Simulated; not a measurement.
# Scatterers in a Pb chain started as a strip of triangles, part 2 of 4

Wanted: T(E), conductance and thermopower of the chain with each of a few defects.

DFT LDA, plane waves, PAW; relaxation of a chain's period (the session's first sound run).

So far. Step 2 (Relaxing the period): The cell's length comes to 3.095 Å with no moment.

### 3. The perfect wire

This step: DFT LDA, plane waves, PAW; channels and complex bands of a perfect chain.

At the relaxed period the Bloch states of the perfect chain are found at each energy: those that move forward count the open channels, and those that decay describe how a disturbance dies away inside the wire itself. An energy step of 0.035 eV is under the 0.039 eV that the program asks for its thermal average at 300 K.

input.yaml reads:

```yaml
crystal:
  lattice:
    - [9.0, 0.0, 0.0]
    - [0.0, 7.5, 0.0]
    - [0.0, 0.0, 3.0949755763]
  atoms:
    - { symbol: Pb, position: [0.350023945, 0.5, 0.0] }
    - { symbol: Pb, position: [0.649976055, 0.5, 0.5] }
kpoints:
  mp_grid: { grid: [1, 1, 26] }
scf:
  occupations: { method: fermi_dirac, width: 0.05 }
hamiltonian:
  xc: lda
output:
  transmission:
    e_range: [-2, 2]
    de: 0.035
    kmesh: [1, 1]
    reduced_basis: true
    leads: [[0, 0]]
```

Command:

```sh
$ dft run input.yaml --threads 4 --pin off --max-ram 8192MiB --backend cpu --events-out ev --progress --plain --runs-dir out
```

Numbers of over 12 decimals in the logs are rounded to 6 here.

Output:

```text
[...]
Crystal: 2 atoms, lattice volume = 208.911 Å³
Basis set: ecut = 420 eV, 4093 PW (Γ)
Bands: 18, of which v1, the nominal top of the filled ones, is band 14 counted from 1 (13 counted from 0)
Symmetry: 8 space group operations
[...]
k-points: 14 of 26
[...]
SCF iter   1: F=—  HF=-23202.979725 eV  |F-HF|=—  |Δ(HF+E_count)|=         —  Δρ=2.83e-3  dr2=2.14e-2  ethr=1.77e-3  ⟨swp⟩=7.0  Hψ=1414  notcnv=0
[...]
SCF iter   6: F=-23202.979403 eV  HF=-23202.979403 eV  |F-HF|=4.80e-10  |Δ(HF+E_count)|=   5.39e-7  Δρ=4.29e-6  dr2=7.33e-8  ethr=3.57e-10  ⟨swp⟩=2.3  Hψ=1024  notcnv=0
SCF 1 converged in 6 iterations: F = -23202.979403 eV  dr2 = 7.33e-8
[...]
transmission: 4 of 24 steps passed
transmission: 8 of 24 steps passed
[...]
transmission: 24 of 24 steps passed
SCF converged after 6 iterations
Free energy (F): -23202.979403 eV
[...]
Internal energy: -23202.969046 eV  (E = F + TS)
E sigma→0 (E₀):  -23202.974225 eV
Entropy (-TS):   -0.010357 eV (-5.179 meV/atom)
Fermi energy:    0.099745 eV
[...]
--- Band table (eV; the first three rows and the last of 14) ---
  k-point 0: bands = [... 10 lower, -10.4586, -8.0659, -1.6054, -1.4708, 0.5531, 2.8263, 3.2585, 4.3499]
  k-point 1: bands = [... 10 lower, -10.4342, -8.0451, -1.5766, -1.4437, 0.5785, 2.8484, 3.2681, 4.3729]
  k-point 2: bands = [... 10 lower, -10.3609, -7.9827, -1.4906, -1.3628, 0.6543, 2.9145, 3.2880, 4.4412]
  k-point 13: bands = [... 10 lower, -6.5411, -6.5411, -2.1275, -2.1275, 2.1264, 2.1264, 2.8812, 2.8812]
--- Transmission ---
  basis      : 595 plane waves across, 4 finite elements along
  points     : 1, standing for a mesh of 1 x 1
  filling    : by the input's occupations and mesh, since the crystals that have channels conduct as metals do. If one of these is a semiconductor, that mesh has misplaced its level
  energies   : 115 from -2.000000 to 1.990000 eV about the Fermi level, 0.035000 eV apart; the leads are filled to 0.000000 eV, and channels, transmission and decay are at -0.005000 eV
  crystal 0  : Pb2, at the sites [0, 0], period 3.0950 Å: whole cells are its period
    offset         : up to 0.0000 Å between an atom of the period and one for which it stands
    filled         : 31.7 meV over the level at which it is neutral
    channels       : 2.000000e0 a spin
    conductance    : 2.6740e14 S/m² at 300 K; may be off by some 0.0 % by where its bands' edges are placed, 20.4 % from the distance to neutral
```

Elapsed: 8.7 s, on 4 threads of AMD EPYC 9R45, shared host; peak memory 0.74 GiB.

Numbers from this step:

```yaml
energy_at_zero_smearing: -23202.9742 eV
channels_at_the_energy_nearest_the_fermi_level_one_spin: 2
conductance_of_the_lead_as_this_run_defines_it: 2.330 G₀
band_gap: 0 eV
```

Table of open channels of the lead, one spin by energy, zero at the Fermi level:

| energy (eV) | open channels of the lead, one spin |
| --- | --- |
| -2.000 | 2 |
| -1.790 | 2 |
| -1.615 | 3 |
| -1.405 | 4 |
| -1.195 | 4 |
| -0.985 | 4 |
| -0.810 | 4 |
| -0.600 | 4 |
| -0.390 | 4 |
| -0.215 | 4 |
| -0.005 | 2 |
| 0.205 | 2 |
| 0.415 | 2 |
| 0.590 | 3 |
| 0.800 | 3 |
| 1.010 | 3 |
| 1.185 | 3 |
| 1.395 | 5 |
| 1.605 | 5 |
| 1.815 | 5 |

The slowest values at each energy, most degenerate partners merged, listed up to 1.5 1/Å. Im kz of the slowest decaying states against energy, zero at the Fermi level:

| energy (eV) | decay 1 (Å⁻¹) | decay 2 (Å⁻¹) | decay 3 (Å⁻¹) | decay 4 (Å⁻¹) |
| --- | --- | --- | --- | --- |
| -2.0000 | 0.248 | 0.308 | 0.715 | 1.07 |
| -1.7550 | 0.102 | 0.203 | 0.683 | 1.05 |
| -1.5100 | 0.648 | 1.04 | 1.08 | 1.20 |
| -1.2650 | 0.610 | 1.02 | 1.04 | 1.18 |
| -0.9850 | 0.562 | 0.993 | 1.01 | 1.15 |
| -0.7400 | 0.515 | 0.971 | 0.974 | 1.12 |
| -0.4950 | 0.462 | 0.939 | 0.947 | 1.09 |
| -0.2500 | 0.401 | 0.902 | 0.923 | 1.07 |
| -0.0050 | 0.0293 | 0.326 | 0.864 | 0.896 |
| 0.2400 | 0.0715 | 0.224 | 0.824 | 0.868 |
| 0.4850 | 0.0844 | 0.783 | 0.838 | 0.976 |
| 0.7650 | 0.0835 | 0.732 | 0.802 | 0.940 |
| 1.0100 | 0.0702 | 0.685 | 0.767 | 0.907 |
| 1.2550 | 0.0351 | 0.634 | 0.730 | 0.873 |
| 1.5000 | 0.579 | 0.689 | 0.837 | 0.936 |
| 1.7450 | 0.518 | 0.644 | 0.800 | 0.901 |

By hand: the program gives 2.6740 × 10^14 S/m² over the cell's cross-section of 67.50 Å² = 6.750 × 10^-19 m², so one cell conducts 1.805 × 10^-4 S. Divided by G0 = 2e²/h = 7.748 × 10^-5 S this is 2.33 G0, a resistance of 5.54 kΩ.

At the computed energy nearest the Fermi level there are 2 channels a spin, and the thermal average gives 2.33 G₀.

### 4. Relaxing the junction

This step: DFT LDA, plane waves, PAW; relaxation of a junction in a chain, ends held.

System of this step: Pb chain started as a strip of triangles, one Pb replaced by Mo. The cell holds 18 atoms: 17 Pb and 1 Mo. Its edges and angles: a = 9.000 Å, b = 7.500 Å, c = 27.855 Å, α = 90.0°, β = 90.0°, γ = 90.0°. Regions: held atoms, 12 atoms (12 Pb); free atoms, 6 atoms (5 Pb and 1 Mo). Vacuum lies along a and b. The structure's axis is c.

6 atoms at the defect are free to relax, while 12 stay where the perfect chain has them, so that the ends still repeat as a lead.

input.yaml reads:

```yaml
crystal:
  lattice:
    - [9.0, 0.0, 0.0]
    - [0.0, 7.5, 0.0]
    - [0.0, 0.0, 27.8547801871]
  atoms:
    - { symbol: Pb, position: [0.350023945, 0.5, 0.0] }
    - { symbol: Pb, position: [0.649976055, 0.5, 0.055555556] }
    - { symbol: Pb, position: [0.350023945, 0.5, 0.111111111] }
    - { symbol: Pb, position: [0.649976055, 0.5, 0.166666667] }
    - { symbol: Pb, position: [0.350023945, 0.5, 0.222222222] }
    - { symbol: Pb, position: [0.649976055, 0.5, 0.277777778] }
    - { symbol: Pb, position: [0.350023945, 0.5, 0.333333333] }
    - { symbol: Pb, position: [0.649976055, 0.5, 0.388888889] }
    - { symbol: Mo, position: [0.350023945, 0.5, 0.444444444], spin: 3.0 }
    - { symbol: Pb, position: [0.649976055, 0.5, 0.5] }
    - { symbol: Pb, position: [0.350023945, 0.5, 0.555555556] }
    - { symbol: Pb, position: [0.649976055, 0.5, 0.611111111] }
    - { symbol: Pb, position: [0.350023945, 0.5, 0.666666667] }
    - { symbol: Pb, position: [0.649976055, 0.5, 0.722222222] }
    - { symbol: Pb, position: [0.350023945, 0.5, 0.777777778] }
    - { symbol: Pb, position: [0.649976055, 0.5, 0.833333333] }
    - { symbol: Pb, position: [0.350023945, 0.5, 0.888888889] }
    - { symbol: Pb, position: [0.649976055, 0.5, 0.944444444] }
magnetization:
  spin_polarized: true
kpoints:
  mp_grid: { grid: [1, 1, 3] }
scf:
  occupations: { method: fermi_dirac, width: 0.05 }
hamiltonian:
  xc: lda
relax:
  constraints: [{ sites: [0, 1, 2, 3, 4, 5, 12, 13, 14, 15, 16, 17] }]
  f_tol: 0.03
  max_steps: 40
```

Output:

```text
Warning: crystal.symmetry: narrowed to the stabiliser of the relax constraints — unitary ops 4 → 2; lowered at sites 5, 11 (the operations that carried what is held of a site onto what its image site leaves free; the constrained walk keeps no symmetry that its constraints do not admit)
[...]
Crystal: 18 atoms, lattice volume = 1880.198 Å³
Basis set: ecut = 420 eV, 36819 PW (Γ)
Bands: 153, of which v1, the nominal top of the filled ones, is band 126 counted from 1 (125 counted from 0)
Symmetry: 2 space group operations
k-points: 2 of 3 (time reversal used)
[...]
Starting moments: Σ|m| = 3 μB on 1 of 18 sites
[...]
SCF iter   8: F=-202062.569439 eV  HF=-202062.569439 eV  |F-HF|=6.38e-7  |Δ(HF+E_count)|=   3.99e-6  Δρ=4.85e-6 (↑4.85e-6 ↓4.34e-6)  dr2=1.55e-6  dr2_m=1.38e-7  M=3.223 μB ∫|m|=4.860 μB  ethr=8.93e-9  ⟨swp⟩=2.5  Hψ=2259  notcnv=0
SCF 1 converged in 8 iterations: F = -202062.569439 eV  dr2 = 1.55e-6
[...]
relax step   1: F+E_penalty+E_count = -202062.56943884 eV  Δ(F+E_penalty+E_count) = +0.000e0 eV  max|allowed force component| = 1.138e0 eV/Å  Δτ_max = 0.0000 Å  (8 SCF iters, dr2 threshold 2.25e-5 eV, accepted)
[...]
SCF iter   6: F=-202062.964333 eV  HF=-202062.964337 eV  |F-HF|=4.49e-6  |Δ(HF+E_count)|=   5.32e-6  Δρ=9.04e-6 (↑5.94e-6 ↓9.04e-6)  dr2=6.33e-6  dr2_m=4.18e-7  M=2.679 μB ∫|m|=4.171 μB  ethr=1.36e-8  ⟨swp⟩=3.5  Hψ=1652  notcnv=0
SCF 2 converged in 6 iterations: F = -202062.964333 eV  dr2 = 6.33e-6
relax step   2: F+E_penalty+E_count = -202062.96433294 eV  Δ(F+E_penalty+E_count) = -3.949e-1 eV  max|allowed force component| = 4.968e-1 eV/Å  Δτ_max = 0.1947 Å  (6 SCF iters, dr2 threshold 8.09e-5 eV, accepted)
SCF iter   1: F=—  HF=-202063.104890 eV  |F-HF|=—  |Δ(HF+E_count)|=         —  Δρ=3.85e-3 (↑3.85e-3 ↓3.66e-3)  dr2=1.71e-1  dr2_m=2.06e-1  M=2.203 μB ∫|m|=3.589 μB  β_m=0.30  ethr=1.32e-3  ⟨swp⟩=5.8  Hψ=1941  notcnv=0  defer=20
[...]
SCF iter  13: F=-202063.113023 eV  HF=-202063.113029 eV  |F-HF|=6.48e-6  |Δ(HF+E_count)|=   1.07e-6  Δρ=6.69e-6 (↑6.69e-6 ↓2.89e-6)  dr2=6.93e-6  dr2_m=1.30e-7  M=2.204 μB ∫|m|=3.520 μB  ethr=4.52e-9  ⟨swp⟩=2.0  Hψ=1529  notcnv=0
SCF 3 converged in 13 iterations: F = -202063.113023 eV  dr2 = 6.93e-6
relax step   3: F+E_penalty+E_count = -202063.11302257 eV  Δ(F+E_penalty+E_count) = -1.487e-1 eV  max|allowed force component| = 3.479e-1 eV/Å  Δτ_max = 0.1936 Å  (13 SCF iters, dr2 threshold 1.54e-5 eV, accepted)
[...]
relax step   4: F+E_penalty+E_count = -202063.18289281 eV  Δ(F+E_penalty+E_count) = -6.987e-2 eV  max|allowed force component| = 1.928e-1 eV/Å  Δτ_max = 0.2000 Å  (11 SCF iters, dr2 threshold 2.31e-5 eV, accepted)
[...]
relax step   5: F+E_penalty+E_count = -202063.20958041 eV  Δ(F+E_penalty+E_count) = -2.669e-2 eV  max|allowed force component| = 2.813e-2 eV/Å  Δτ_max = 0.1949 Å  (11 SCF iters, dr2 threshold 1.14e-5 eV, accepted)
[...]
relax step   6: F+E_penalty+E_count = -202063.20958181 eV  Δ(F+E_penalty+E_count) = -1.392e-6 eV  max|allowed force component| = 2.861e-2 eV/Å  Δτ_max = 0.0000 Å  (8 SCF iters, accepted)
SCF iter   1: F=—  HF=-202063.208728 eV  |F-HF|=—  |Δ(HF+E_count)|=         —  Δρ=5.51e-4 (↑5.36e-4 ↓5.51e-4)  dr2=3.54e-3  dr2_m=4.17e-3  M=2.163 μB ∫|m|=3.429 μB  β_m=0.65  ethr=1.72e-5  ⟨swp⟩=3.5  Hψ=1470  notcnv=0  defer=38
[...]
SCF iter  14: F=-202063.210156 eV  HF=-202063.210156 eV  |F-HF|=2.03e-8  |Δ(HF+E_count)|=   4.48e-9  Δρ=4.17e-7 (↑2.85e-7 ↓4.17e-7)  dr2=2.31e-8  dr2_m=6.74e-10  M=2.163 μB ∫|m|=3.431 μB  ethr=1.61e-11  ⟨swp⟩=1.8  Hψ=1383  notcnv=0
SCF 7 converged in 14 iterations: F = -202063.210156 eV  dr2 = 2.31e-8
relax step   7: F+E_penalty+E_count = -202063.21015644 eV  Δ(F+E_penalty+E_count) = -5.746e-4 eV  max|allowed force component| = 2.687e-2 eV/Å  Δτ_max = 0.0327 Å  (14 SCF iters, accepted)
SCF converged after 14 iterations
Magnetization: 2.1633 μB (127.0817 up, 124.9183 down)
Absolute magnetization: 3.4435 μB (∫|ρ↑−ρ↓|, with the PAW one-centre terms)
[...]
Per-site moments (μB) at R_I (Å): [(-0.00518118, 1.276677), (-0.00928134, 1.276677), (-0.00180217, 1.276677), (-0.011467, 1.276677), (-0.012054, 1.276677), (0.0079739, 1.245689), (-0.00451458, 1.134644), (-0.050488, 1.182782), (1.839588, 1.131915), (-0.052340, 1.178521), (-0.00472537, 1.131915), (0.00744044, 1.244482), (-0.011546, 1.276677), (-0.011301, 1.244482), (-0.00159045, 1.276677), (-0.00905765, 1.276677), (-0.00644903, 1.276677), (-0.000698605, 1.276677)]
Free energy (F): -202063.210156 eV
[...]
Internal energy: -202063.155092 eV  (E = F + TS)
E sigma→0 (E₀):  -202063.182624 eV
Entropy (-TS):   -0.055065 eV (-3.059 meV/atom)
Fermi energy:    0.028963 eV
[...]
--- Forces (eV/Å), atoms counted from 1 ---
  atom   1  Pb     0.08488898     0.00000000     0.19827020
  atom   2  Pb    -0.02870412     0.00000000    -0.18400723
  atom   3  Pb     0.01914390     0.00000000    -0.05766251
  atom   4  Pb    -0.12748097     0.00000000     0.40151696
  atom   5  Pb     0.09768248     0.00000000     0.39736321
  atom   6  Pb     0.00648709     0.00000000    -0.20687450
  atom   7  Pb    -0.01664625     0.00000000     0.02686510
  atom   8  Pb    -0.00835949     0.00000000    -0.00458529
  atom   9  Mo     0.02104234     0.00000000    -0.01422427
  atom  10  Pb    -0.01802435     0.00000000     0.01223732
  atom  11  Pb    -0.00035677     0.00000000    -0.00974787
  atom  12  Pb     0.00675202     0.00000000     0.00167011
  atom  13  Pb     0.09922067     0.00000000    -0.43344448
  atom  14  Pb    -0.13654633     0.00000000    -0.23348138
  atom  15  Pb     0.00827069     0.00000000     0.13399186
  atom  16  Pb    -0.02786269     0.00000000     0.15625066
  atom  17  Pb     0.09192895     0.00000000    -0.21486723
  atom  18  Pb    -0.07148450     0.00000000     0.03072809
  max |Σ_I F_I| component: 4.84e-5 eV/Å
--- Relaxed structure (7 steps of the walk, 7 accepted, 0 SCFs on fresh bases) ---
  F+E_penalty+E_count = -202063.21015644 eV   max|allowed force component| = 2.687e-2 eV/Å
  atoms:
    - { symbol: Pb, position: [0.350023945, 0.5, -5.555553914281406e-11] }
    - { symbol: Pb, position: [0.649976, 0.5, 0.055556] }
    - { symbol: Pb, position: [0.350023945, 0.5, 0.111111] }
    - { symbol: Pb, position: [0.649976, 0.5, 0.166667] }
    - { symbol: Pb, position: [0.350023945, 0.5, 0.222222] }
    - { symbol: Pb, position: [0.649976, 0.5, 0.277778] }
    - { symbol: Pb, position: [0.394680, 0.5, 0.348130] }
    - { symbol: Pb, position: [0.706015, 0.5, 0.391535] }
    - { symbol: Mo, position: [0.435648, 0.5, 0.445989] }
    - { symbol: Pb, position: [0.707083, 0.5, 0.499174] }
    - { symbol: Pb, position: [0.396380, 0.5, 0.543681] }
    - { symbol: Pb, position: [0.654520, 0.5, 0.613923] }
    - { symbol: Pb, position: [0.350023945, 0.5, 0.666667] }
    - { symbol: Pb, position: [0.649976, 0.5, 0.722222] }
    - { symbol: Pb, position: [0.350023945, 0.5, 0.777778] }
    - { symbol: Pb, position: [0.649976, 0.5, 0.833333] }
    - { symbol: Pb, position: [0.350023945, 0.5, 0.888889] }
    - { symbol: Pb, position: [0.649976, 0.5, 0.944444] }
```

Wall time 81 s (4 threads); peak memory 4.2 GiB; 4 min of CPU time.

Step by step:

| step | energy less that of the first step (eV) | largest force component (eV/Å) |
| --- | --- | --- |
| 1 | 0.0000 | 1.1377 |
| 2 | -0.3949 | 0.4968 |
| 3 | -0.5436 | 0.3479 |
| 4 | -0.6135 | 0.1928 |
| 5 | -0.6401 | 0.0281 |
| 6 | -0.6401 | 0.0286 |
| 7 | -0.6407 | 0.0269 |

The atoms that moved most (Å):

| atom | dx | dy | dz | length |
| --- | --- | --- | --- | --- |
| Mo9 | 0.771 | 0.000 | 0.043 | 0.772 |
| Pb7 | 0.402 | 0.000 | 0.412 | 0.576 |
| Pb11 | 0.417 | 0.000 | -0.331 | 0.532 |
| Pb10 | 0.514 | 0.000 | -0.023 | 0.514 |
| Pb8 | 0.504 | 0.000 | 0.074 | 0.510 |
| Pb12 | 0.041 | 0.000 | 0.078 | 0.088 |

Numbers from this step:

```
energy at zero smearing : -202063.1826 eV
total moment            : 2.163 μB
absolute moment         : 3.443 μB
```

Site moment by atom:

| atom | site moment (μB) |
| --- | --- |
| Pb1 | -0.01 |
| Pb2 | -0.01 |
| Pb3 | 0.00 |
| Pb4 | -0.01 |
| Pb5 | -0.01 |
| Pb6 | 0.01 |
| Pb7 | 0.00 |
| Pb8 | -0.05 |
| Mo9 | 1.84 |
| Pb10 | -0.05 |
| Pb11 | 0.00 |
| Pb12 | 0.01 |
| Pb13 | -0.01 |
| Pb14 | -0.01 |
| Pb15 | 0.00 |
| Pb16 | -0.01 |
| Pb17 | -0.01 |
| Pb18 | 0.00 |

The largest force component on a free atom ends at 0.027 eV/Å, under the limit of 0.03. Mo ends nearest to Pb at 2.74 Å, Pb at 2.75 Å, Pb at 2.86 Å and Pb at 2.87 Å; its sphere holds +1.84 μB. 4 atoms of the wire itself, hydrogen apart, moved by over 0.45 Å, up to 0.58 Å.

[end of part 2 of 4]

[Logs are printed without paths, hosts, clocks, repeated set-up lines and the standing remarks that a program may print on its own settings, such as how far it seeks lower states.]

[Hosts, paths, dates, database ids (printed as entryN), source tags and the programs' standing remarks are cut or masked in the printed files.]
